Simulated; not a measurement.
# A ladder of settings on glassy Al2O3 (180 atoms), part 2 of 4

Aim: see how far forces, energy, pressure and gap of glassy Al2O3 (180 atoms) move when the settings change, and what each change costs. A setting counts as converged where the r.m.s. difference of forces stays under 1 % of the r.m.s. force.

Kohn-Sham DFT, PBE, PAW (set soft_2), plane waves.

The cell: 72 Al and 108 O. The quench rate of 20 K/ps is orders of magnitude faster than experiment. The network of bonds at the start is that of the classical potential that made the cell. Only the Γ point is sampled in the main run, in a cell whose shortest periodic width is 13 Å.

So far. Step 4 (Cutoff 600 eV): Forces differ from the reference by 0.64 meV/Å r.m.s., 0.067 % of their size, well within a tolerance of 1 %; the energy by -3.5 meV/atom. It took 89 s and 9 cycles; the reference's time can't be set against it, since the two runs asked for unlike analyses. Step 5 (Dispersion D3(BJ)): Forces differ from the reference by 5.5 meV/Å r.m.s., 0.57 % of their size; the pressure by -2.7 GPa.

## Step 6: Functional r2SCAN (500 eV)

The meta-GGA r2SCAN uses the kinetic energy density as well as the density and its gradient. Besides, the cutoff goes from 420 to 500 eV.

This step: Kohn-Sham DFT, r2SCAN, PAW (set soft_2), plane waves.

input.yaml

```yaml
crystal:
  lattice:
    - [12.5958, 0.0, 0.0]
    - [0.0, 12.5958, 0.0]
    - [0.0, 0.0, 12.5958]
  atoms:
    [... the 180 atom lines of step 2 ...]
kpoints:
  mp_grid: { grid: [1, 1, 1] }
hamiltonian:
  xc: r2scan
scf:
  occupations: { method: fixed }
output:
  forces: true
  stress: true
  populations: true
  dos:
    method: { smearing: { sigma: 0.1 } }
    de: 0.1
    projected: { site_lists: { Al: [Al], O: [O] } }
  eigenvalues: true
```

Started as:

```bash
$ dft run input.yaml --threads 4 --pin off --max-ram 8192MiB --backend cpu --events-out ev --progress --plain --runs-dir out
```

Numbers of over 12 decimals in the logs are rounded to 6 here.

The program printed:

```text
[...]
Crystal: 180 atoms, lattice volume = 1998.376 Å³
Basis set: ecut = 500 eV, 50685 PW (Γ), exchange–correlation on 384×384×384 points (64 copies of the dense FFT grid, shifted against one another)
Bands: 612, of which v1, the nominal top of the filled ones, is band 432 counted from 1 (431 counted from 0)
Symmetry: 1 space group operations
[...]
k-points: 1
[...]
SCF iter   1: F=—  HF=-100582.627090 eV  |F-HF|=—  |Δ(HF+E_count)|=         —  Δρ=7.94e-3  dr2=1.47e0  dr2_τ=1.12e1  ethr=1.77e-3  ⟨swp⟩=5.0  Hψ=2220  notcnv=0  defer=177
[...]
SCF iter   8: F=—  HF=-100588.581235 eV  |F-HF|=—  |Δ(HF+E_count)|=   1.62e-6  Δρ=5.60e-6  dr2=6.68e-7  dr2_τ=5.42e-8  ethr=4.58e-10  ⟨swp⟩=2.0  Hψ=783  notcnv=0  defer=173
SCF iter   9: F=-100588.581235 eV  HF=-100588.581235 eV  |F-HF|=2.25e-8  |Δ(HF+E_count)|=   7.28e-8  Δρ=2.20e-6  dr2=7.96e-8  dr2_τ=1.13e-8  ethr=1.16e-11  ⟨swp⟩=15.0  Hψ=4203  notcnv=0
SCF 1 converged in 9 iterations: F = -100588.581235 eV  dr2 = 7.96e-8
[...]
SCF converged after 9 iterations
Free energy (F): -100588.581235 eV
[...]
Internal energy: -100588.581235 eV  (E = F + TS)
E sigma→0 (E₀):  -100588.581235 eV
Fermi energy:    5.231536 eV
[...]
Σ components = -100588.581235   (vs F -100588.581235, Δ=0.00e0)
--- Forces (eV/Å), atoms counted from 1 ---
  atom   1  Al     1.90866219    -0.33085066     1.07077124
  atom   2  Al    -0.08393129    -0.46426874    -1.73280693
  atom   3  Al     0.35785820     0.50399120     1.40056197
  atom   4  Al    -0.40276992    -0.14977506     0.57163420
[...]
atom 180  O     -0.30822095    -0.40600792     0.17642723
  max |Σ_I F_I| component: 1.49e-4 eV/Å
--- Stress (GPa, compression-positive) ---
        1.245372      -0.663012       1.482528
       -0.663058      -1.319092      -0.237386
        1.482587      -0.237390      -2.551661
  P = ⅓ Tr σ = -0.8751 GPa (-8.751 kbar)
--- Band table (eV) ---
[...]
--- Löwdin populations: 180 sites ---
  site symbol       q [e]
     0     Al      1.5432
     1     Al      1.5500
     2     Al      1.5864
[...]
179      O      6.8748
  spilling = 0.008701 (of n_electrons = 864.000000)
```

Elapsed: 2.1 min, on 4 threads of Arm Neoverse V2, shared host; peak memory 6.1 GiB; 8.2 min of CPU time.

Forces differ from the reference by 74 meV/Å r.m.s., 7.7 % of their size; the pressure by -5.3 GPa and the gap by +0.63 eV. It took 2.1 min and 9 cycles; the reference's time can't be set against it, since the two runs asked for unlike analyses.

## Step 7: Charge +1 (smearing 0.025 eV, spin polarised)

One electron is taken out with the atoms held, which probes the frontier levels; spin is allowed. Besides, the occupations change to fermi-dirac smearing of 0.025 eV.

This step: Kohn-Sham DFT, PBE, PAW (set soft_2), plane waves.

input.yaml, the sections that differ from step 6:

```yaml
total_charge: 1
hamiltonian:
  xc: pbe
scf:
  occupations: { method: fermi_dirac, width: 0.025 }
  lower_state_search: "off"
output:
  forces: true
  stress: true
  populations: true
  dos:
    method: { smearing: { sigma: 0.08 } }
    de: 0.1
    projected: { site_lists: { Al: [Al], O: [O] } }
  eigenvalues: true
  write_density: true
  write_potential: true
  volumetric_format: npy
magnetization:
  spin_polarized: true
# crystal, kpoints: as in step 6
```

The program printed:

```text
[...]
Crystal: 180 atoms, lattice volume = 1998.376 Å³
Basis set: ecut = 420 eV, 39127 PW (Γ), exchange–correlation on 180×180×180 points (8 copies of the dense FFT grid, shifted against one another)
Bands: 612, of which v1, the nominal top of the filled ones, is band 432 counted from 1 (431 counted from 0)
Symmetry: 1 space group operations
[...]
k-points: 1
[...]
SCF iter   1: F=—  HF=-100325.860081 eV  |F-HF|=—  |Δ(HF+E_count)|=         —  Δρ=6.57e-2 (↑6.57e-2 ↓6.57e-2)  dr2=3.59e2  dr2_m=0.00e0  M=0.000 μB ∫|m|=0.000 μB  β_m=0.30  ethr=3.10e-3  ⟨swp⟩=6.0  Hψ=2628  notcnv=0  defer=51
[...]
spin=Collinear: Resta preconditioning applied to the charge; magnetization (m = ρ↑ − ρ↓) channel mixes plain (no charge-response kernel on spin).
SCF iter   2: F=—  HF=-100242.149765 eV  |F-HF|=—  |Δ(HF+E_count)|=    8.37e1  Δρ=2.92e-2 (↑2.92e-2 ↓2.92e-2)  dr2=8.07e1  dr2_m=0.00e0  M=0.000 μB ∫|m|=0.000 μB  β_m=0.41  ethr=3.10e-3  ⟨swp⟩=2.0  Hψ=1143  notcnv=0  defer=173
SCF iter   3: F=—  HF=-100224.807657 eV  |F-HF|=—  |Δ(HF+E_count)|=    1.73e1  Δρ=1.68e-2 (↑1.68e-2 ↓1.68e-2)  dr2=1.87e1  dr2_m=0.00e0  M=0.000 μB ∫|m|=0.000 μB  β_m=0.49  ethr=3.10e-3  ⟨swp⟩=3.0  Hψ=883  notcnv=0  defer=173
[...]
SCF iter  43: F=-100222.754682 eV  HF=-100222.754682 eV  |F-HF|=1.31e-8  |Δ(HF+E_count)|=  8.00e-10  Δρ=6.68e-7 (↑1.09e-7 ↓6.68e-7)  dr2=1.52e-8  dr2_m=2.06e-9  M=0.935 μB ∫|m|=1.017 μB  β_m=0.24  ethr=1.00e-12  ⟨swp⟩=4.0  Hψ=5176  notcnv=0  recentre
SCF iter  44: F=-100222.754682 eV  HF=-100222.754682 eV  |F-HF|=8.15e-10  |Δ(HF+E_count)|=  4.51e-10  Δρ=2.08e-7 (↑9.91e-8 ↓2.08e-7)  dr2=1.09e-9  dr2_m=3.48e-10  M=0.935 μB ∫|m|=1.017 μB  ethr=1.00e-12  ⟨swp⟩=4.0  Hψ=4484  notcnv=0
SCF 1 converged in 44 iterations: F = -100222.754682 eV  dr2 = 1.09e-9
[...]
SCF converged after 44 iterations
Magnetization: 0.9348 μB (431.9674 up, 431.0326 down)
Absolute magnetization: 1.0180 μB (∫|ρ↑−ρ↓|, with the PAW one-centre terms)
[...]
Per-site moments (μB) at R_I (Å): [(-9.61137279441513e-6, 0.692840), (-3.0214765686418945e-7, 0.705913), (-2.452562048400594e-7, 0.717489), (-4.890374829968028e-6, 0.692724), (1.663665248631848e-5, 0.739097), [...]
Free energy (F): -100222.754682 eV
[...]
Internal energy: -100222.694696 eV  (E = F + TS)
E sigma→0 (E₀):  -100222.724689 eV
Entropy (-TS):   -0.059986 eV (-0.333 meV/atom)
Fermi energy:    5.086804 eV
[...]
Σ components = -100222.754682   (vs F -100222.754682, Δ=0.00e0)
--- Forces (eV/Å), atoms counted from 1 ---
  atom   1  Al     2.02200855    -0.33667999     1.17536031
  atom   2  Al    -0.06349321    -0.48543751    -1.57678098
  atom   3  Al     0.27908712     0.51756735     1.29208988
  atom   4  Al    -0.35841589    -0.15101547     0.65938416
[...]
atom 180  O     -0.42600323    -0.12610251     0.33491010
  max |Σ_I F_I| component: 1.52e-4 eV/Å
--- Stress (GPa, compression-positive) ---
        7.053643      -0.693409       1.260609
       -0.693401       4.438464      -0.248116
        1.260609      -0.248125       3.012858
  P = ⅓ Tr σ = 4.8350 GPa (48.350 kbar)
--- Band table (eV) ---
[...]
--- Löwdin populations: 180 sites ---
  site symbol       q [e]    m [muB]
     0     Al      1.5925    -0.0002
     1     Al      1.6007    -0.0000
     2     Al      1.6380    -0.0001
[...]
179      O      6.8415     0.0009
  spilling = 0.008320 (of n_electrons = 863.000000)
```

The job ended after 4.4 min (4 threads; peak memory 5.5 GiB; 17 min of CPU time).

The program notes that spin was on with no starting moments.

Keys that differ from the reference: magnetization.spin_polarized = true, scf.lower_state_search = "off", scf.occupations.method = "fermi_dirac", scf.occupations.width = 0.025 and total_charge = 1.

Forces differ from the reference by 102 meV/Å r.m.s., 11 % of their size. It took 4.7 times the reference's time (shared host, so rough). The two runs also began from different starting densities, which bears on cycles and time. The charged cell sits on a uniform background, and 5 levels, counted over both spins, are partly filled, with a moment of 0.93 μB; smearing, self-interaction or a start without moments can each leave the charge so.

Read from the output:

```
free energy                             : -100222.7547 eV
free energy per atom                    : -556.7931 eV/atom
SCF cycles                              : 44
pressure                                : 4.835 GPa
r.m.s. force component                  : 0.9508 eV/Å
longest force                           : 3.895 eV/Å
Fermi energy                            : 5.087 eV
levels partly filled by over 2 per cent : 5
total moment                            : 0.9348 μB
absolute moment                         : 1.018 μB
spilling of the projection              : 0.00832
```

Length of the force by element and coordination:

```
element  coordination  atoms  mean length of the force (eV/Å)  spread  least  most
     Al           all     72                             1.63   0.654  0.157  3.45
     Al             4     54                             1.65   0.653  0.157  3.45
     Al             5     16                             1.58   0.678  0.457  2.77
     Al             6      2                             1.33   0.263   1.07  1.60
      O           all    108                             1.38   0.758  0.238  3.89
      O             2     18                             1.41   0.793  0.460  3.51
      O             3     88                             1.36   0.751  0.238  3.89
      O             4      2                             1.88   0.476   1.41  2.36
```

Löwdin charges by element and coordination (they lack the spilled electrons, 0.040 e an atom on average):

```
element  coordination  atoms  mean charge (e)  spread   least    most
     Al           all     72             1.37  0.0267    1.28    1.41
     Al             4     54             1.37  0.0186    1.33    1.41
     Al             5     16             1.35  0.0238    1.29    1.38
     Al             6      2             1.28  0.0075    1.28    1.29
      O           all    108           -0.835  0.0193  -0.882  -0.782
      O             2     18           -0.851  0.0225  -0.882  -0.801
      O             3     88           -0.832  0.0162  -0.871  -0.782
      O             4      2           -0.797  0.0063  -0.803  -0.791
```

Magnetic moments by element and coordination:

```
element  coordination  atoms  mean moment (μB)  spread    least    most
     Al           all     72                 0  1.0e-4  -5.0e-4  1.0e-4
     Al             4     54                 0  1.0e-4  -5.0e-4  1.0e-4
     Al             5     16                 0  1.0e-4  -2.0e-4       0
     Al             6      2                 0       0        0       0
      O           all    108            0.0068  0.0155        0   0.117
      O             2     18            0.0257  0.0278   2.0e-4   0.117
      O             3     88            0.0031  0.0071        0  0.0409
      O             4      2            5.0e-4  2.0e-4   3.0e-4  7.0e-4
```

Density of states as counts of states in windows of 1 eV (from the Fermi level), total and the larger projections:

```
from (eV)  to (eV)  total up  total down    O p  Al p   O s
      -18      -17      43.1        42.9    0.4  14.5  67.3
      -17      -16      28.6        27.0    0.2   7.7  45.7
      -16      -15       2.1         4.1    0.0   0.9   5.0
      -15       -8       0.0         0.0    0.0   0.0   0.0
       -8       -7       0.9         0.9    1.3   0.1   0.0
       -7       -6      27.5        27.4   41.3   3.9   1.0
       -6       -5      36.7        36.6   56.4   7.9   1.6
       -5       -4      46.7        46.6   75.1  12.3   1.8
       -4       -3      56.7        56.5   97.4  11.3   1.6
       -3       -2      59.0        58.9  107.5   6.9   1.2
       -2       -1      54.4        54.3  102.6   3.4   0.8
       -1        0      42.0        41.7   80.0   2.0   0.4
        0        1       0.1         1.2    1.2   0.0   0.0
        1        3       0.0         0.0    0.0   0.0   0.0
        3        4       1.0         1.0    0.0   0.1   0.6
        4        5       1.8         1.7    0.5   1.2   0.8
```

The curve was stored every 0.10 eV, coarse against its broadening of 0.08 eV, so these counts are rough.

Between -20 and -18 eV lie 68 more states.

The levels nearest the highest filled one (over half full), pooled over k-points and spins:

```
level less the highest filled one (eV)  occupation
                               -0.0986       0.983
                               -0.0704       0.948
                               -0.0628       0.931
                                -0.045       0.869
                               -0.0312       0.792
                                     0       0.523
                                  3.45           0
                                  3.45           0
                                  4.70           0
                                  4.71           0
                                  4.98           0
                                  4.99           0
```

Spin density in the ac plane at fractional y = 0.132, with atoms of Al and O within 0.2 Å of it.

Ten even steps from '0' (-0.08 × 1e-2 e/Å³) to '9' (3.37 × 1e-2 e/Å³), each cell a mean:
```
00000000000000000000000000000000000
00000000000000000000000000000000000
00000000000000000000000000000000000
10000000000000000000000000000000001
10000000000000000000000000000000000
00000000000000000000000000000000000
00000000000000000000000000000000000
00000000000000000000000000000000000
00000000000011000000000000000001310
00000000000472000000000000000000320
00000000001693000000000000000000110
00000000000110000000000000000000000
00000111000000000001100000000000000
00000000000000000000000000000000000
00000000000000000000000000000000000
00000000000000000000000000000000000
00000000000000000000000000000000000
00000000000000000000000000000000000
00000000000000000000000000000000000
00000000000000000000000000000000000
00000000000000000000000000000000000
00000000000000000000000000000000000
00000000000000000000000000000000000
00000000000000000000000000000000000
```
Columns run along a (12.6 Å), rows up along c (12.6 Å). Atoms in or near the plane, at fractional coordinates: Al at (0.22, 0.82), Al at (0.00, 0.73), Al at (0.19, 0.14), Al at (0.62, 0.35), O at (0.14, 0.70), O at (0.75, 0.12), O at (0.18, 0.47), O at (0.56, 0.48), O at (0.93, 0.61), O at (0.37, 0.83).

Valence density in the ac plane at fractional y = 0.132, with atoms of Al and O within 0.2 Å of it. It is the smooth field of the valence electrons, not physical close to the nuclei.

Ten steps, logarithmic in the rise over the least value, from '0' (0.0 e/Å³) to '9' (6.3 e/Å³), each cell a mean:
```
00000000001111000011223454310000000
00000111111122210011123565420000000
00001122222466532101123454310000111
21001221124689852100111232110001233
32112221123688752100011122110012344
22345653212344421000112333211012333
12468985311111110000113455421112221
22468975212222110000012455432224553
32235543234676421000001234322357986
31112222236898632111100112211368996
21012343335787532234321111233346764
11124787532344322468863111333323332
32135999631111113589974211222222344
53235787521111112357764211111113577
64223443211011101134432121110013678
43223443211011111233211233210002455
11235786421111123565422233221000112
11136897421112235677532222210000011
32224665321112124565321112221001234
75322332222232112332211135553112467
75322111245654212233211358985312467
43222212357874212344432358985211245
11111111245653211234322345553100111
00000000112321000122211233221000000
```
Columns run along a (12.6 Å), rows up along c (12.6 Å). Atoms in or near the plane, at fractional coordinates: Al at (0.22, 0.82), Al at (0.00, 0.73), Al at (0.19, 0.14), Al at (0.62, 0.35), O at (0.14, 0.70), O at (0.75, 0.12), O at (0.18, 0.47), O at (0.56, 0.48), O at (0.93, 0.61), O at (0.37, 0.83).

## Step 8: K-mesh 2×2×2

A denser mesh tests the sampling of the Brillouin zone.

input.yaml, the sections that differ from step 7:

```yaml
kpoints:
  mp_grid: { grid: [2, 2, 2] }
scf:
  occupations: { method: fixed }
output:
  forces: true
  stress: true
  populations: true
  dos:
    method: { smearing: { sigma: 0.15 } }
    de: 0.1
    projected: { site_lists: { Al: [Al], O: [O] } }
  eigenvalues: true
# crystal, hamiltonian: as in step 7
# total_charge: removed
# magnetization: removed
```

The program printed:

```text
[...]
Crystal: 180 atoms, lattice volume = 1998.376 Å³
Basis set: ecut = 420 eV, 39127 PW (Γ), exchange–correlation on 180×180×180 points (8 copies of the dense FFT grid, shifted against one another)
Bands: 612, of which v1, the nominal top of the filled ones, is band 432 counted from 1 (431 counted from 0)
Symmetry: 1 space group operations
[...]
k-points: 8
[...]
SCF iter   1: F=—  HF=-100217.313047 eV  |F-HF|=—  |Δ(HF+E_count)|=         —  Δρ=2.89e-3  dr2=2.19e-1  ethr=1.77e-3  ⟨swp⟩=12.5  Hψ=33899  notcnv=0
[...]
SCF iter   9: F=—  HF=-100217.585624 eV  |F-HF|=—  |Δ(HF+E_count)|=   5.82e-7  Δρ=4.57e-6  dr2=3.38e-7  ethr=3.59e-11  ⟨swp⟩=7.0  Hψ=29835  notcnv=0  defer=54
SCF iter  10: F=-100217.585624 eV  HF=-100217.585624 eV  |F-HF|=4.27e-8  |Δ(HF+E_count)|=   1.68e-8  Δρ=2.25e-6  dr2=8.08e-8  ethr=3.59e-11  ⟨swp⟩=4.0  Hψ=14495  notcnv=0
SCF 1 converged in 10 iterations: F = -100217.585624 eV  dr2 = 8.08e-8
  Residual-converged pass: ⟨swp⟩=2.2  Hψ=9370  notcnv=0  max |occ|·‖R‖ = 6.6e-6 eV (tolerance 6.7e-6 eV)  dr2=8.98e-8  dr2_onsite=6.90e-9  max |Δocc| = 0.0e0
[...]
SCF converged after 10 iterations
Free energy (F): -100217.585624 eV
[...]
Internal energy: -100217.585624 eV  (E = F + TS)
E sigma→0 (E₀):  -100217.585624 eV
Fermi energy:    5.609031 eV
[...]
Σ components = -100217.585624   (vs F -100217.585624, Δ=0.00e0)
--- Forces (eV/Å), atoms counted from 1 ---
  atom   1  Al     2.01232567    -0.39739969     1.09021845
  atom   2  Al    -0.01539043    -0.45602517    -1.67225003
  atom   3  Al     0.30987871     0.44175029     1.32385804
  atom   4  Al    -0.37772980    -0.09489978     0.60731712
[...]
atom 180  O     -0.34275149    -0.17861981     0.23851727
  max |Σ_I F_I| component: 2.32e-4 eV/Å
--- Stress (GPa, compression-positive) ---
        6.609286      -0.664261       1.314616
       -0.664253       4.080655      -0.212748
        1.314616      -0.212758       2.666645
  P = ⅓ Tr σ = 4.4522 GPa (44.522 kbar)
--- Band table (eV; the first three rows and the last of 8) ---
[...]
--- Löwdin populations: 180 sites ---
  site symbol       q [e]
     0     Al      1.5962
     1     Al      1.6033
     2     Al      1.6420
[...]
179      O      6.8430
  spilling = 0.008373 (of n_electrons = 864.000000)
```

The job ended after 57 min (4 threads; peak memory 8.1 GiB).

The program notes that it cut back its work space to fit the memory limit. Further notices: band edge not confirmed under output density.

Forces differ from the reference by 1.4 meV/Å r.m.s., 0.15 % of their size, well within a tolerance of 1 %; the energy by -0.40 meV/atom. It took 57 min and 10 cycles; the reference's time can't be set against it, since the two runs asked for unlike analyses.

(Part 2 of 4 ends here.)

[Logs are printed without paths, hosts, clocks, repeated set-up lines and the standing remarks that a program may print on its own settings, such as how far it seeks lower states.]

[Hosts, paths, dates, database ids (printed as entryN), source tags and the programs' standing remarks are cut or masked in the printed files.]
